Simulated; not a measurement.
# Offsets and T(E) for GaN/AlN, part 3 of 3

Is the second crystal in GaN/AlN a barrier for electrons, for holes, or both? The lead is GaN zinc blende(001) and the layer set into it AlN zinc blende(001), on a common net of side 3.111 Å (-3.3 % and +0.0 % against typed lattice constants near PBE's). Layer spacings come from each crystal relaxed along the normal on that net, and the joins take bond lengths estimated from both crystals. The first steps treat the bulk crystals alone. LDA has lattice constants of its own, so the true strain differs. A measured valence offset exists (0.60 eV, GaN higher) and is compared at the end.

LDA DFT, plane waves, PAW files (the session's first sound run).

So far. Step 13 (Relaxation): The largest force component on a free atom ends at 0.012 eV/Å. Step 14 (T(E) with relaxed joins, stack GaN 16 / AlN 10, barrier …): At the listed wavevectors the lead's channels close after +0.04 eV and open again at +2.14 eV (grid energies). At +2.34 eV, 0.2 eV over the upper of these grid energies, the mean transmission is 0.0096, and at -0.16 eV it is 0.031. In the worse lead the potential repeats within 0.2 meV, which the program lets pass.

### 15. Band offsets on the relaxed joins

This step: Band offsets by the line-up of averaged potentials, LDA DFT, plane waves, PAW files.

The spacings at the joins set the interface dipole, so the alignment is repeated on the relaxed stack.

Input file align.yaml:

```yaml
offset:
  left: { bulk: { run: GaN.run }, window: [6.198, 10.714], period: 2.2578 }
  right: { bulk: { run: AlN.run }, window: [21.078, 24.649], period: 2.1384 }
  interface: { run: relaxed.run, axis: 3 }
```

The run is started by

```
dft align-bands align.yaml -- --threads 4 --pin off
```

Elapsed: 0.14 s, on 4 threads of Intel Xeon Platinum 8488C (Sapphire Rapids), shared host.

Numbers from this step:

* valence-band offset: -0.7881 eV
* conduction-band offset: 0.3148 eV
* line-up of the mean potentials: 0.3231 eV
* climb of the potential across the left window: 8.30e-5 eV
* climb of the potential across the right window: 4.05e-4 eV

The valence offset is -0.79 eV. Inside the windows the averaged potential varies by 0.0016 eV at most, within the program's limit of 0.03 eV. By hand: the valence edge lies +4.681 eV from the mean potential in the first crystal and +3.570 eV in the second, and the means differ by +0.323 eV across the join, so the offset is (+3.570) − (+4.681) + (+0.323) = -0.788 eV.

### 16. A check of the settings

This step: LDA DFT, plane waves, PAW files; ballistic transmission by layer matching, the first crystal as both leads; changed: hamiltonian.pseudopotentials = {"kind": "paw", "source": "dft"}.

System of this step: GaN (16) / AlN (2). The cell holds 18 atoms: 9 N, 8 Ga and 1 Al. Cell: a = 3.111 Å, b = 3.111 Å, c = 20.321 Å, α = 85.6°, β = 85.6°, γ = 90.0°. Regions: 0: GaN, 16 atoms (8 N and 8 Ga); 1: AlN, 2 atoms (1 N and 1 Al). The structure's axis is c.

This run repeats an earlier one, its twin (the barrier run, GaN 16 / AlN 2), with two settings changed (hamiltonian.pseudopotentials.kind, hamiltonian.pseudopotentials.source; files written aside). It is meant to test how much rests on the atomic datasets. Where the input is shown as a difference, that is against the step before, not the twin.

Input file input.yaml:

```yaml
crystal:
  lattice:
    - [3.111, 0.0, 0.0]
    - [0.0, 3.111, 0.0]
    - [1.5555, 1.5555, 20.2011651742]
  atoms:
    - { symbol: "N", position: [0.5, 0.0, 0.0] }
    - { symbol: Ga, position: [0.4720587479, 0.4720587479, 0.0558825042] }
    - { symbol: "N", position: [-0.0558825042, 0.4441174958, 0.1117650083] }
    - { symbol: Ga, position: [-0.0838237562, -0.0838237562, 0.1676475125] }
    - { symbol: "N", position: [0.3882349917, -0.1117650083, 0.2235300166] }
    - { symbol: Ga, position: [0.3602937396, 0.3602937396, 0.2794125208] }
    - { symbol: "N", position: [-0.1676475125, 0.3323524875, 0.3352950249] }
    - { symbol: Ga, position: [-0.1955887645, -0.1955887645, 0.3911775291] }
    - { symbol: "N", position: [0.2764699834, -0.2235300166, 0.4470600332] }
    - { symbol: Ga, position: [0.2485287313, 0.2485287313, 0.5029425374] }
    - { symbol: "N", position: [-0.2794125208, 0.2205874792, 0.5588250415] }
    - { symbol: Ga, position: [-0.3073537728, -0.3073537728, 0.6147075457] }
    - { symbol: "N", position: [0.1647049751, -0.3352950249, 0.6705900498] }
    - { symbol: Ga, position: [0.136763723, 0.136763723, 0.726472554] }
    - { symbol: "N", position: [-0.3911775291, 0.1088224709, 0.7823550581] }
    - { symbol: Ga, position: [-0.4191187811, -0.4191187811, 0.8382375623] }
    - { symbol: "N", position: [0.0534581068, -0.4465418932, 0.8930837864] }
    - { symbol: Al, position: [0.0269942496, 0.0269942496, 0.9460115007] }
kpoints:
  mp_grid: { grid: [8, 8, 1] }
scf:
  occupations: { method: fixed }
  max_iter: 120
hamiltonian:
  xc: lda
  pseudopotentials: { kind: paw, source: dft }
output:
  eigenvalues: true
  transmission:
    leads: [[7, 9]]
    kpoints: [[0.0, 0.0]]
    e_range: [-1.5, 4.0]
    de: 0.07
  write_potential: true
  write_density: true
  volumetric_format: npy
```

The run is started by

```
dft run input.yaml --threads 4 --pin off --max-ram 10240MiB --backend cpu --events-out ev --progress --plain --runs-dir out
```

The job ended after 2.2 min (4 threads; peak memory 3.8 GiB; 8.6 min of CPU time).

This step gave:

* free energy: -72487.9444 eV
* Fermi energy: 11.24 eV
* gap on the k-mesh: 2.164 eV
* potential step in the lower lead: 1.2 meV

One spin. The transmission, mean over the listed wavevectors by energy, zero at the highest filled level on the SCF mesh:

| energy (eV) | transmission, mean over the listed wavevectors |
| --- | --- |
| -1.50 | 2.19 |
| -1.29 | 2.13 |
| -1.15 | 2.09 |
| -0.94 | 2.01 |
| -0.73 | 1.91 |
| -0.59 | 1.82 |
| -0.38 | 1.61 |
| -0.17 | 1.17 |
| -0.03 | 0.298 |
| 0.04 | 0.0887 |
| 0.18 | 0 |
| 0.39 | 0 |
| 0.60 | 0 |
| 0.74 | 0 |
| 0.95 | 0 |
| 1.16 | 0 |
| 1.30 | 0 |
| 1.51 | 0 |
| 1.72 | 0 |
| 1.86 | 0 |
| 2.07 | 0.116 |
| 2.28 | 0.681 |
| 2.42 | 0.761 |
| 2.63 | 0.816 |
| 2.84 | 0.840 |
| 2.91 | 0.843 |
| 3.05 | 0.836 |
| 3.19 | 0.751 |
| 3.40 | 0.963 |
| 3.61 | 1.58 |
| 3.75 | 1.72 |
| 3.96 | 1.81 |

The mean transmission between -1.50 and +3.96 eV is 0.839 against 0.837 in the twin: no change within 1 %, at 7.0 times the CPU time.

### 17. Summary of results

| Quantity | Value |
| --- | --- |
| valence-band offset (barrier less lead) | -0.979 eV |
| conduction-band offset (barrier less lead) | 0.124 eV |
| valence-band offset, relaxed joins | -0.788 eV |
| conduction-band offset, relaxed joins | 0.315 eV |

What this shows: On joins as laid the valence offset is -0.98 eV and the conduction offset +0.12 eV. The second crystal's gap straddles the lead's (type I), so it is a barrier for electrons and for holes. Relaxing the joins moves the cell's gap from 2.31 to 2.32 eV. The offsets join the lowest edges, whatever their valley, so carriers of one wavevector can meet a higher barrier. On relaxed joins the offsets are -0.79 and +0.31 eV, of the same type. Experiment puts the valence edge of GaN 0.60 ± 0.24 eV above that of AlN (photoemission on the polar wurtzite face, quoted from earlier work; Band offsets of non-polar A-plane GaN/AlN and AlN/GaN heterostructures measured by X-ray photoemission spectroscopy, 2014). This run gives +0.79 eV, within the stated uncertainty. Strain and layer thickness needn't match the sample's. A semilocal functional narrows gaps, and that error enters the offsets. The transmission is the mean over the listed wavevectors alone, without spin-orbit coupling.

[Logs are printed without paths, hosts, clocks, repeated set-up lines and the standing remarks that a program may print on its own settings, such as how far it seeks lower states.]

[Hosts, paths, dates, database ids (printed as entryN), source tags and the programs' standing remarks are cut or masked in the printed files.]
